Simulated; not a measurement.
# λ, α²F and ρ(T) of TiOs in the Bh ordering

Wanted: the electron–phonon coupling λ, α²F(ω) and the phonon-limited resistivity of TiOs in the Bh ordering, on meshes from cheap to dear.

Method: DFT LDA, scalar-relativistic, plane waves, PAW, in the first sound run; inputs show where later runs differ.

The structure was built from a prototype and need not be the compound's stable phase.

## (1) Starting point

The structure is hexagonal, space group P-6m2 (No. 187). The conventional cell has a = 2.820 Å, b = 2.820 Å, c = 4.605 Å, α = 90.00°, β = 90.00°, γ = 120.00°. Nearest to Os lie 6 Os at 2.82 Å and 6 Ti at 2.82 Å. Nearest to Ti lie 6 Ti at 2.82 Å and 6 Os at 2.82 Å. Farther neighbours are not listed.

## (2) Rough relaxation

Large forces or a large pressure at the start call for a first relaxation with loose thresholds.

File input.yaml:

```yaml
crystal:
  lattice:
    - [2.82008, 0.0, 0.0]
    - [-1.41004, 2.44226, 0.0]
    - [0.0, 0.0, 4.6052]
  atoms:
    - { symbol: Os, position: [0.33333333, 0.66666667, 0.25] }
    - { symbol: Ti, position: [0.66666667, 0.33333333, 0.75] }
kpoints:
  mp_grid: { grid: [9, 9, 4] }
hamiltonian:
  xc: lda
scf:
  occupations: { method: gaussian, width: 0.1 }
output:
  forces: true
  stress: true
  eigenvalues: true
relax:
  adjacent_minimum: "off"
  f_tol: 0.05
  max_steps: 80
  cell: { stress_tol: 0.5 }
```

Started as:

```sh
> dft run input.yaml --threads 4 --pin off --max-ram 8192MiB --backend cpu --events-out ev --progress --plain --runs-dir out
```

Numbers of over 12 decimals in the logs are rounded to 6 here.

What it wrote:

```text
The last accepted step is kept in <dir> (removed where the run ends without a failure and the disk answers)
Engine: dft, x86_64-unknown-linux-gnu
Pseudopotentials: kind: paw
Pseudopotential: Os, paw, valence charge 16, recommended cutoff 420 eV (normal), Os.paw
Pseudopotential: Ti, paw, valence charge 12, recommended cutoff 420 eV (normal), Ti.paw
Functional definition: SPW92
  exchange = slater_x
  correlation = pw_c
Crystal: 2 atoms, lattice volume = 31.718 Å³
Basis set: ecut = 420 eV, 615 PW (Γ)
Bands: 18, of which v1, the nominal top of the filled ones, is band 14 counted from 1 (13 counted from 0)
Symmetry: 12 space group operations
Space group: P-6m2 (ITA 187), of the structure as read, at distance tolerance 3.2e-5 Å
k-points: 36 of 324 (time reversal used)
Non-local potential: Os, projectors of the file, l = 0: 3, l = 1: 2, l = 2: 2, l = 3: 1
Non-local potential: Ti, projectors of the file, l = 0: 3, l = 1: 2, l = 2: 3, l = 3: 1
PAW form: soft (Blöchl's): semilocal exchange-correlation on the pseudo side does not see the compensation charge
PAW frozen core: Os, regenerated for the run's functional, and the local potential with it (the file was generated under x = pbe(κ = 0.804, μ = 0.219515), c = pbe(β = 0.066725))
PAW frozen core: Ti, regenerated for the run's functional, and the local potential with it (the file was generated under x = pbe(κ = 0.804, μ = 0.219515), c = pbe(β = 0.066725))
PAW one-centre angular grid: Os, 590 points (default); XC on 64 Gauss nodes
PAW one-centre angular grid: Ti, 590 points (default); XC on 64 Gauss nodes
Initial density: superposition of atomic densities (neutral atoms: chi_scale 0, normalization atom), corrected by the library's trained network
Initial wavefunctions: pseudopotential atomic-orbital guess
Functional: x = slater, c = lda
SCF iter   1: F=—  HF=-13568.769754 eV  |F-HF|=—  |Δ(HF+E_count)|=         —  Δρ=1.85e-2  dr2=2.21e-1  ethr=1.77e-3  ⟨swp⟩=4.2  Hψ=2553  notcnv=0
preconditioner: auto → none  [metal: Δε(μ)=0.031 eV  Ē_g=4.370 eV  σ=0.100 eV  W_gap=0.17  n_scr=8 (ndim 8)  ℏωp=22.8 eV  f_vac=0.000  D(μ)=3.32/eV (n_scr^D=36)  sad-step TF]
SCF iter   2: F=—  HF=-13568.759866 eV  |F-HF|=—  |Δ(HF+E_count)|=   9.89e-3  Δρ=1.36e-2  dr2=1.34e-1  ethr=7.89e-4  ⟨swp⟩=1.0  Hψ=936  notcnv=0
SCF iter   3: F=—  HF=-13568.748797 eV  |F-HF|=—  |Δ(HF+E_count)|=   1.11e-2  Δρ=2.69e-3  dr2=3.50e-3  ethr=4.80e-4  ⟨swp⟩=1.2  Hψ=655  notcnv=0
SCF iter   4: F=—  HF=-13568.748440 eV  |F-HF|=—  |Δ(HF+E_count)|=   3.57e-4  Δρ=7.72e-4  dr2=1.26e-4  ethr=1.25e-5  ⟨swp⟩=2.0  Hψ=833  notcnv=0
SCF iter   5: F=—  HF=-13568.748403 eV  |F-HF|=—  |Δ(HF+E_count)|=   3.73e-5  Δρ=1.05e-4  dr2=2.92e-6  ethr=4.51e-7  ⟨swp⟩=2.9  Hψ=1169  notcnv=0
SCF iter   6: F=—  HF=-13568.748402 eV  |F-HF|=—  |Δ(HF+E_count)|=   1.30e-6  Δρ=1.90e-5  dr2=1.35e-7  ethr=1.04e-8  ⟨swp⟩=2.7  Hψ=1056  notcnv=0
SCF iter   7: F=-13568.748402 eV  HF=-13568.748402 eV  |F-HF|=4.60e-10  |Δ(HF+E_count)|=   5.15e-9  Δρ=2.89e-6  dr2=1.68e-9  ethr=3.57e-10  ⟨swp⟩=3.3  Hψ=1840  notcnv=0
SCF 1 converged in 7 iterations: F = -13568.748402 eV  dr2 = 1.68e-9
  greatest PAW one-centre occupation: 1.000 electrons in one spin orbital (limit 2), on the Os atom at site 0 (counted from 0), in its partial waves of l = 0
relax step   1: F+E_penalty+E_count = -13568.74840150 eV  Δ(F+E_penalty+E_count) = +0.000e0 eV  max|allowed force component| = 1.272e-16 eV/Å  Δτ_max = 0.0000 Å  P = -21.205 GPa  Ω = 31.718 Å³  (7 SCF iters, dr2 threshold 1.00e-7 eV, accepted)
Crystal: 2 atoms, lattice volume = 28.521 Å³
Basis set: ecut = 420 eV, 573 PW (Γ)
Initial density: handed on by an earlier stage of this run
Initial wavefunctions: those handed on with the density
iter 1 solved again at ethr=1.75e-3 eV; its pass at ethr=3.10e-3 eV (dr2=4.91e-1 eV) is discarded
SCF iter   1: F=—  HF=-13569.044810 eV  |F-HF|=—  |Δ(HF+E_count)|=         —  Δρ=2.52e-2  dr2=4.91e-1  ethr=1.75e-3  ⟨swp⟩=1.0  Hψ=3662  notcnv=0
preconditioner: auto → none  [metal: Δε(μ)=0.015 eV  Ē_g=4.814 eV  σ=0.100 eV  W_gap=0.09  n_scr=8 (ndim 8)  ℏωp=24.1 eV  f_vac=0.000  D(μ)=4.06/eV (n_scr^D=66)]
SCF iter   2: F=—  HF=-13569.016085 eV  |F-HF|=—  |Δ(HF+E_count)|=   2.87e-2  Δρ=1.25e-2  dr2=9.83e-2  ethr=1.75e-3  ⟨swp⟩=1.0  Hψ=648  notcnv=0
SCF iter   3: F=—  HF=-13569.008703 eV  |F-HF|=—  |Δ(HF+E_count)|=   7.38e-3  Δρ=2.85e-3  dr2=5.65e-3  ethr=3.51e-4  ⟨swp⟩=2.0  Hψ=795  notcnv=0
SCF iter   4: F=—  HF=-13569.008141 eV  |F-HF|=—  |Δ(HF+E_count)|=   5.62e-4  Δρ=6.75e-4  dr2=1.75e-4  ethr=2.02e-5  ⟨swp⟩=1.1  Hψ=757  notcnv=0  defer=1
SCF iter   5: F=—  HF=-13569.008123 eV  |F-HF|=—  |Δ(HF+E_count)|=   1.82e-5  Δρ=8.44e-5  dr2=2.93e-6  ethr=6.23e-7  ⟨swp⟩=1.9  Hψ=752  notcnv=0  defer=1
SCF iter   6: F=-13569.008123 eV  HF=-13569.008123 eV  |F-HF|=1.56e-7  |Δ(HF+E_count)|=   1.70e-8  Δρ=1.97e-5  dr2=1.82e-7  ethr=7.14e-10  ⟨swp⟩=5.1  Hψ=2674  notcnv=0
SCF 2 converged in 6 iterations: F = -13569.008123 eV  dr2 = 1.82e-7
relax step   2: F+E_penalty+E_count = -13569.00812262 eV  Δ(F+E_penalty+E_count) = -2.597e-1 eV  max|allowed force component| = 1.295e-16 eV/Å  Δτ_max = 0.0000 Å  P = +1.169 GPa  Ω = 28.521 Å³  energy of the carried Pulay correction = +7.809e-4 eV  (6 SCF iters, dr2 threshold 2.00e-7 eV, accepted)
Crystal: 2 atoms, lattice volume = 28.196 Å³
Basis set: ecut = 420 eV, 567 PW (Γ)
iter 1 solved again at ethr=7.52e-5 eV; its pass at ethr=3.10e-3 eV (dr2=2.11e-2 eV) is discarded
SCF iter   1: F=—  HF=-13569.083148 eV  |F-HF|=—  |Δ(HF+E_count)|=         —  Δρ=8.50e-3  dr2=2.16e-2  ethr=7.52e-5  ⟨swp⟩=1.0  Hψ=3653  notcnv=0
preconditioner: auto → none  [metal: Δε(μ)=0.018 eV  Ē_g=5.018 eV  σ=0.100 eV  W_gap=0.10  n_scr=8 (ndim 8)  ℏωp=24.2 eV  f_vac=0.000  D(μ)=2.27/eV (n_scr^D=22)]
SCF iter   2: F=—  HF=-13569.078392 eV  |F-HF|=—  |Δ(HF+E_count)|=   4.76e-3  Δρ=2.58e-3  dr2=1.85e-3  ethr=7.52e-5  ⟨swp⟩=1.3  Hψ=662  notcnv=0
SCF iter   3: F=—  HF=-13569.078091 eV  |F-HF|=—  |Δ(HF+E_count)|=   3.02e-4  Δρ=4.75e-4  dr2=4.15e-5  ethr=6.59e-6  ⟨swp⟩=1.7  Hψ=692  notcnv=0
SCF iter   4: F=—  HF=-13569.078090 eV  |F-HF|=—  |Δ(HF+E_count)|=   4.09e-7  Δρ=5.46e-5  dr2=6.73e-7  ethr=1.48e-7  ⟨swp⟩=1.7  Hψ=729  notcnv=0
iter 5 did not close the SCF: its close was put off for the readings that it lacked (scf_convergence_deferred on its scf_iter line)
SCF iter   5: F=-13569.078090 eV  HF=-13569.078090 eV  |F-HF|=1.53e-8  |Δ(HF+E_count)|=   7.57e-8  Δρ=1.85e-5  dr2=4.13e-8  ethr=2.40e-9  ⟨swp⟩=2.0  Hψ=987  notcnv=0
SCF iter   6: F=-13569.078090 eV  HF=-13569.078090 eV  |F-HF|=0.00e0  |Δ(HF+E_count)|=   2.18e-9  Δρ=3.41e-6  dr2=8.39e-10  ethr=1.48e-10  ⟨swp⟩=2.0  Hψ=2027  notcnv=0
the search or the solves at the SCF's close seem to have found levels that the self-consistency loop had missed (the run counts 1). By its estimate they hold under 1e-12 electrons; where the run keeps them, the occupations were computed again with them
SCF 3 converged in 6 iterations: F = -13569.078090 eV  dr2 = 8.39e-10
relax step   3: F+E_penalty+E_count = -13569.07809020 eV  Δ(F+E_penalty+E_count) = -6.997e-2 eV  max|allowed force component| = 2.961e-16 eV/Å  Δτ_max = 0.0000 Å  P = +4.452 GPa  Ω = 28.196 Å³  energy of the carried Pulay correction = +8.527e-4 eV  (6 SCF iters, dr2 threshold 2.00e-7 eV, accepted)
[...]
relax step   4: F+E_penalty+E_count = -13569.11991271 eV  Δ(F+E_penalty+E_count) = -4.182e-2 eV  max|allowed force component| = 1.665e-16 eV/Å  Δτ_max = 0.0000 Å  P = +2.385 GPa  Ω = 28.566 Å³  energy of the carried Pulay correction = +7.371e-4 eV  (6 SCF iters, dr2 threshold 2.00e-7 eV, accepted)
[...]
relax step   5: F+E_penalty+E_count = -13569.12266423 eV  Δ(F+E_penalty+E_count) = -2.752e-3 eV  max|allowed force component| = 2.591e-16 eV/Å  Δτ_max = 0.0000 Å  P = +0.576 GPa  Ω = 28.734 Å³  energy of the carried Pulay correction = +6.961e-4 eV  (6 SCF iters, dr2 threshold 2.00e-7 eV, accepted)
[...]
relax step   6: F+E_penalty+E_count = -13569.12276865 eV  Δ(F+E_penalty+E_count) = -1.044e-4 eV  max|allowed force component| = 1.480e-16 eV/Å  Δτ_max = 0.0000 Å  P = +0.036 GPa  Ω = 28.798 Å³  energy of the carried Pulay correction = +6.796e-4 eV  (6 SCF iters, dr2 threshold 2.00e-7 eV, accepted)
Initial wavefunctions: pseudopotential atomic-orbital guess (no wavefunctions were taken with the density)
iter 1 solved again at ethr=7.44e-9 eV; its pass at ethr=3.10e-3 eV (dr2=2.08e-6 eV) is discarded
SCF iter   1: F=—  HF=-13569.122118 eV  |F-HF|=—  |Δ(HF+E_count)|=         —  Δρ=2.57e-4  dr2=1.61e-6  ethr=7.44e-9  ⟨swp⟩=3.1  Hψ=4468  notcnv=0
preconditioner: auto → none  [metal: Δε(μ)=0.070 eV  Ē_g=4.914 eV  σ=0.100 eV  W_gap=0.38  n_scr=8 (ndim 8)  ℏωp=24.0 eV  f_vac=0.000  D(μ)=1.26/eV (n_scr^D=8)]
SCF iter   2: F=—  HF=-13569.122121 eV  |F-HF|=—  |Δ(HF+E_count)|=   2.25e-6  Δρ=1.26e-4  dr2=3.60e-7  ethr=5.74e-9  ⟨swp⟩=1.0  Hψ=648  notcnv=0
SCF iter   3: F=—  HF=-13569.122122 eV  |F-HF|=—  |Δ(HF+E_count)|=   8.13e-7  Δρ=6.74e-6  dr2=6.77e-9  ethr=1.28e-9  ⟨swp⟩=2.0  Hψ=684  notcnv=0
iter 4 did not close the SCF: its close was put off for the readings that it lacked (scf_convergence_deferred on its scf_iter line)
SCF iter   4: F=-13569.122122 eV  HF=-13569.122122 eV  |F-HF|=6.91e-11  |Δ(HF+E_count)|=   1.63e-9  Δρ=1.58e-6  dr2=2.21e-10  ethr=2.42e-11  ⟨swp⟩=2.9  Hψ=1135  notcnv=0
iter 5 did not close the SCF: its close was put off for the readings that it lacked (scf_convergence_deferred on its scf_iter line)
SCF iter   5: F=-13569.122122 eV  HF=-13569.122122 eV  |F-HF|=1.27e-11  |Δ(HF+E_count)|=  1.82e-11  Δρ=4.01e-7  dr2=2.32e-11  ethr=1.00e-12  ⟨swp⟩=2.1  Hψ=1081  notcnv=0
SCF iter   6: F=-13569.122122 eV  HF=-13569.122122 eV  |F-HF|=3.64e-12  |Δ(HF+E_count)|=  3.64e-12  Δρ=1.02e-7  dr2=1.28e-12  ethr=1.00e-12  ⟨swp⟩=1.1  Hψ=1445  notcnv=0
SCF 7 converged in 6 iterations: F = -13569.122122 eV  dr2 = 1.28e-12
relax step   7: F+E_penalty+E_count = -13569.12212152 eV  Δ(F+E_penalty+E_count) = +6.471e-4 eV  max|allowed force component| = 1.850e-16 eV/Å  Δτ_max = 0.0000 Å  P = +0.043 GPa  Ω = 28.798 Å³  stress off target by 4.70e-2 GPa  SCF on the basis re-selected at this cell (its energy is not comparable with the rows above)  (6 SCF iters)
basis re-selected at this cell: Δ(F+E_penalty+E_count) = +6.471e-4 eV, ΔP = +0.007 GPa vs the last step (what re-selecting the basis moved, of the pressure what is left beyond the Pulay correction that the steps carried, after the strain that the cell walked since its last selection, with what the two solves' SCF thresholds leave and, on support functions, any second-order correction that the steps lacked; it is no measure of the basis error at this ecutwfc). The dense FFT grid was sized anew with the basis: this SCF ran on 20×20×30 points, the steps before it on 20×20×32, so part of this shift can come from that change (see relax.cell in the input reference). [rest of the remark cut]
SCF converged after 6 iterations
Free energy (F): -13569.122122 eV
Harris-Foulkes:  -13569.122122 eV  (|F-HF|=3.64e-12)
Internal energy: -13569.115834 eV  (E = F + TS)
E sigma→0 (E₀):  -13569.118978 eV
Entropy (-TS):   -0.006287 eV (-3.144 meV/atom)
Fermi energy:    20.474373 eV
--- Per-component energies (eV) ---
  E_band       = -216.460027
  E_kinetic    = 841.026957
  E_local      = -1604.588242  (includes V_loc(G=0)·N_el)
  E_nonlocal   = 17.328669
  E_hartree    = 663.110967
  E_xc         = -363.654535
  E_vxc        = -408.039091  (∫ρ·V_xc dr)
  E_paw        = -9747.257418  (= ΣΔE_a)
  E_vpaw       = -388.410236  (= ΣTr[D̂ρ^β])
  E_aug_tail   = 0.000023  (compensation charges beyond the density's cutoff)
  E_ewald      = -3375.770939
  E_core_change = 0.688684  (= ΣΔE_core)
  E_smearing   = -0.006287  (= −TS)
  E_closure    = 0.000000  (closes the sum)
  Σ components = -13569.122122   (vs F -13569.122122, Δ=0.00e0)
--- Forces (eV/Å), atoms counted from 1 ---
  atom   1  Os    -0.00000000     0.00000000     0.00000000
  atom   2  Ti     0.00000000    -0.00000000    -0.00000000
  max |Σ_I F_I| component: 1.85e-17 eV/Å
--- Stress (GPa, compression-positive) ---
        0.040731      -0.000000      -0.000000
       -0.000000       0.040731       0.000000
       -0.000000       0.000000       0.047012
  P = ⅓ Tr σ = 0.0428 GPa (0.428 kbar)
--- Band table (eV; the first three rows and the last of 36) ---
  k-point 0: bands = [... 10 lower, 18.1907, 18.1907, 19.8637, 19.8637, 21.0073, 21.2360, 21.2360, 22.4960]
  k-point 1: bands = [... 10 lower, 17.9800, 17.9800, 19.6124, 19.6124, 20.0185, 21.2374, 21.8149, 21.8149]
  k-point 2: bands = [... 10 lower, 17.8580, 17.8580, 18.3134, 19.2619, 19.2619, 20.6509, 22.8907, 22.8907]
  k-point 35: bands = [... 10 lower, 17.0828, 17.2226, 17.6656, 19.9791, 21.1677, 21.5420, 22.4765, 23.6510]
--- Relaxed structure (6 steps of the walk, 6 accepted, 1 SCFs on fresh bases) ---
  F+E_penalty+E_count = -13569.12212152 eV   max|allowed force component| = 1.850e-16 eV/Å   (the final SCF, on the basis selected at the relaxed cell)
  cell:  # Å, volume = 28.7975 Å³
    - [2.848006, 0.0, 0.0]
    - [-1.424003, 2.466445, 0.0]
    - [0.0, 0.0, 4.099617]
  atoms:
    - { symbol: Os, position: [0.333333, 0.666667, 0.250000] }
    - { symbol: Ti, position: [0.666667, 0.333333, 0.750000] }
```

The job ended after 3.3 s (4 threads of Intel Xeon Platinum 8488C (Sapphire Rapids), shared host; peak memory 0.39 GiB; 11 s of CPU time).

The steps of the relaxation:

```tsv
step	energy less that of the first step (eV)	largest force component (eV/Å)	pressure (GPa)	volume (Å³)
1	0.0000	0.0000	-21.20	31.72
2	-0.2597	0.0000	1.17	28.52
3	-0.3297	0.0000	4.45	28.20
4	-0.3715	0.0000	2.38	28.57
5	-0.3743	0.0000	0.58	28.73
6	-0.3744	0.0000	0.04	28.80
7*	-0.3737	0.0000	0.04	28.80
```

Relaxation steps marked * repeat the geometry before them on a plane-wave basis chosen anew for their cell, so energy and pressure can jump there.

Forces are held to the 12 operations that the run works with; a distortion that breaks them can't arise in this run.

```tsv
conventional cell, symmetrised	before	after	change
a (Å)	2.820	2.848	+1.0 %
b (Å)	2.820	2.848	+1.0 %
c (Å)	4.605	4.100	-11.0 %
volume (Å³/atom)	15.86	14.40	-9.2 %
```

Final coordinates:

```cif
data_structure
_symmetry_space_group_name_H-M 'P 1'
_symmetry_Int_Tables_number 1
_cell_length_a 2.8480
_cell_length_b 2.8480
_cell_length_c 4.0996
_cell_angle_alpha 90.000
_cell_angle_beta 90.000
_cell_angle_gamma 120.000
_cell_volume 28.80
loop_
_atom_site_label
_atom_site_type_symbol
_atom_site_fract_x
_atom_site_fract_y
_atom_site_fract_z
_atom_site_occupancy
Os1 Os 0.33333 0.66667 0.25000 1
Ti2 Ti 0.66667 0.33333 0.75000 1
```

Numbers from this step:

```
pressure          : 0.04282 GPa
volume per atom   : 14.40 Å³
metallic on mesh  : yes
gap on the k-mesh : 0 eV
```

The largest force is now zero by symmetry and the largest stress component 0.047 GPa.

## (3) Relaxing cell and atoms

Lattice constant and positions set the bands and the force constants, so the cell is relaxed first.

File input.yaml:

```yaml
crystal:
  lattice:
    - [2.8480055025, 0.0, 0.0]
    - [-1.4240027513, 2.4664451153, 0.0]
    - [0.0, 0.0, 4.0996167089]
  atoms:
    - { symbol: Os, position: [0.3333333333, 0.6666666667, 0.25] }
    - { symbol: Ti, position: [0.6666666667, 0.3333333333, 0.75] }
kpoints:
  mp_grid: { grid: [12, 12, 8] }
hamiltonian:
  xc: lda
scf:
  occupations: { method: gaussian, width: 0.1 }
output:
  forces: true
  stress: true
  eigenvalues: true
  write_density: true
  write_potential: true
  elf: true
  volumetric_format: npy
relax:
  adjacent_minimum: "off"
  f_tol: 0.005
  max_steps: 80
  cell: { stress_tol: 0.05 }
```

What it wrote:

```text
[the first part of the log is left out]
  E_xc         = -363.626938
  E_vxc        = -408.002773  (∫ρ·V_xc dr)
  E_paw        = -9747.217304  (= ΣΔE_a)
  E_vpaw       = -388.344629  (= ΣTr[D̂ρ^β])
  E_aug_tail   = 0.000023  (compensation charges beyond the density's cutoff)
  E_ewald      = -3373.901143
  E_core_change = 0.688684  (= ΣΔE_core)
  E_smearing   = -0.009845  (= −TS)
  E_closure    = 0.000000  (closes the sum)
  Σ components = -13569.120444   (vs F -13569.120444, Δ=0.00e0)
[...]
--- Stress (GPa, compression-positive) ---
        0.002766       0.000000      -0.000000
        0.000000       0.002766       0.000000
       -0.000000       0.000000      -0.006200
  P = ⅓ Tr σ = -0.0002 GPa (-0.002 kbar)
--- Band table (eV; the first three rows and the last of 95) ---
[...]
--- Relaxed structure (4 steps of the walk, 3 accepted, 1 SCFs on fresh bases) ---
[...]
cell:  # Å, volume = 28.8355 Å³
    - [2.855643, 2.894502576120149e-11, 0.0]
    - [-1.427821, 2.473059, 0.0]
    - [0.0, 0.0, 4.083089]
  atoms:
    - { symbol: Os, position: [0.333333, 0.666667, 0.25] }
    - { symbol: Ti, position: [0.666667, 0.333333, 0.750000] }
```

Elapsed: 4.8 s, on 4 threads; peak memory 0.46 GiB.

Relaxation path:

```tsv
step	energy less that of the first step (eV)	largest force component (eV/Å)	pressure (GPa)	volume (Å³)
1	0.0000	0.0000	0.14	28.80
2	-0.0004	0.0000	-0.46	28.89
3	-0.0002	0.0000	0.88	28.74
4	-0.0005	0.0000	0.00	28.84
5	-0.0005	0.0000	0.00	28.84
```

The log counts 1 steps on a newly chosen plane-wave basis, not all of them marked here; energy and pressure can jump at such steps. Relaxation step 3 was tried and not accepted.

```tsv
conventional cell, symmetrised	before	after	change
a (Å)	2.848	2.856	+0.3 %
b (Å)	2.848	2.856	+0.3 %
c (Å)	4.100	4.083	-0.4 %
volume (Å³/atom)	14.40	14.42	+0.1 %
```

The relaxed structure:

```
Os Ti
1.0
     2.85564    0.00000    0.00000
    -1.42782    2.47306    0.00000
     0.00000    0.00000    4.08309
Os Ti
1 1
Direct
  0.33333 0.66667 0.25000
  0.66667 0.33333 0.75000
```

This step gave:

- pressure: -2.23e-4 GPa
- volume per atom: 14.42 Å³

Electrostatic potential energy in the ac plane at fractional y = 0.333, with atoms of Ti within 0.2 Å of it. With pseudopotentials it is smooth inside the atoms' cores, unlike the true potential.

Ten even steps from '_' (-18 eV) to '@' (21 eV):
```
@@@@@@@@@@@@%%##++======++##%%
%%@@@@@@@@%%##==::......::==##
##@@@@@@@@##++::..______..::++
##%%@@@@%%##--..__________..--
**%%@@@@%%**--..__________..--
**%%@@@@%%**--..__________..--
##%%@@@@%%##==..__________..==
%%@@@@@@@@%%**--....__....--**
@@@@@@@@@@@@%%**==--::--==**%%
@@@@@@@@@@@@%%%%##******##%%%%
@@@@@@@@@@@@@@@@%%%%%%%%%%@@@@
%%%%%%%%%%%%@@@@@@@@@@@@@@@@@@
##********##%%@@@@@@@@@@@@@@%%
**==----==**%%@@@@@@@@@@@@@@%%
++--::::--++##%%@@@@@@@@@@%%##
++--::::--++##%%@@@@@@@@@@%%##
++==----==++##%%@@@@@@@@@@%%##
##++====++##%%@@@@@@@@@@@@@@%%
%%########%%%%@@@@@@@@@@@@@@%%
@@%%%%%%%%@@@@@@@@@@@@@@@@@@@@
@@@@@@@@@@@@@@%%%%######%%%%@@
```
Columns run along a (2.9 Å; values clipped at the 3rd and 97th percentile), rows up along c (4.1 Å). Atoms in or near the plane, at fractional coordinates: Ti at (0.67, 0.75).

ELF in the ac plane at fractional y = 0.333, with atoms of Ti within 0.2 Å of it. It is the smooth field of the valence electrons, not physical close to the nuclei.

Ten even steps from '0' (0.00) to '9' (0.64):
```
356653222444222
245542247898742
224422489989984
223322698525896
213312697101796
223322697202796
224422599757995
235532369999963
346643225676522
456654321222123
555555432212234
544445554444455
445544455555554
455554445666544
456654345666543
456654345666543
456654445666544
445544455666554
444444555555555
555555543323345
555555421111124
```
Columns run along a (2.9 Å), rows up along c (4.1 Å). Atoms in or near the plane, at fractional coordinates: Ti at (0.67, 0.75).

Valence density in the ac plane at fractional y = 0.333, with atoms of Ti within 0.2 Å of it. It is the smooth field of the valence electrons, not physical close to the nuclei.

Values in e/Å³, 20 rows by 15 columns, each cell a mean:
```
 0  0  0  0  0  0  0  0  1  1  1  1  1  0  0
 0  0  0  0  0  0  0  1  2  3  3  3  2  1  0
 0  0  0  0  0  0  1  2  4  6  7  6  4  2  1
 0  0  0  0  0  0  1  3  7  9 10  9  7  3  1
 0  0  0  0  0  0  1  4  7 10 10 10  7  4  1
 0  0  0  0  0  0  1  3  7  9  9  9  7  3  1
 0  0  0  0  0  0  1  2  4  6  7  6  4  2  1
 0  0  0  0  0  0  0  1  2  3  4  3  2  1  0
 0  0  0  0  0  0  0  0  1  1  1  1  1  0  0
 0  0  0  0  0  0  0  0  0  0  0  0  0  0  0
 0  0  0  0  0  0  0  0  0  0  0  0  0  0  0
 1  1  1  1  1  1  0  0  0  0  0  0  0  0  0
 1  1  1  1  1  1  1  0  0  0  0  0  0  0  1
 1  1  1  1  1  1  1  0  0  0  0  0  0  0  1
 1  1  2  2  1  1  1  0  0  0  0  0  0  0  1
 1  1  1  1  1  1  1  0  0  0  0  0  0  0  1
 1  1  1  1  1  1  1  0  0  0  0  0  0  0  1
 1  1  1  1  1  1  0  0  0  0  0  0  0  0  0
 0  0  0  0  0  0  0  0  0  0  0  0  0  0  0
 0  0  0  0  0  0  0  0  0  0  0  0  0  0  0
```
Columns run along a (2.9 Å), rows up along c (4.1 Å). Atoms in or near the plane, at fractional coordinates: Ti at (0.67, 0.75).

The largest force is now zero by symmetry and the largest stress component 0.0062 GPa.

(Continued in part 2 of 4.)

[Logs are printed without paths, hosts, clocks, repeated set-up lines and the standing remarks that a program may print on its own settings, such as how far it seeks lower states.]

[Hosts, paths, dates, database ids (printed as entryN), source tags and the programs' standing remarks are cut or masked in the printed files.]
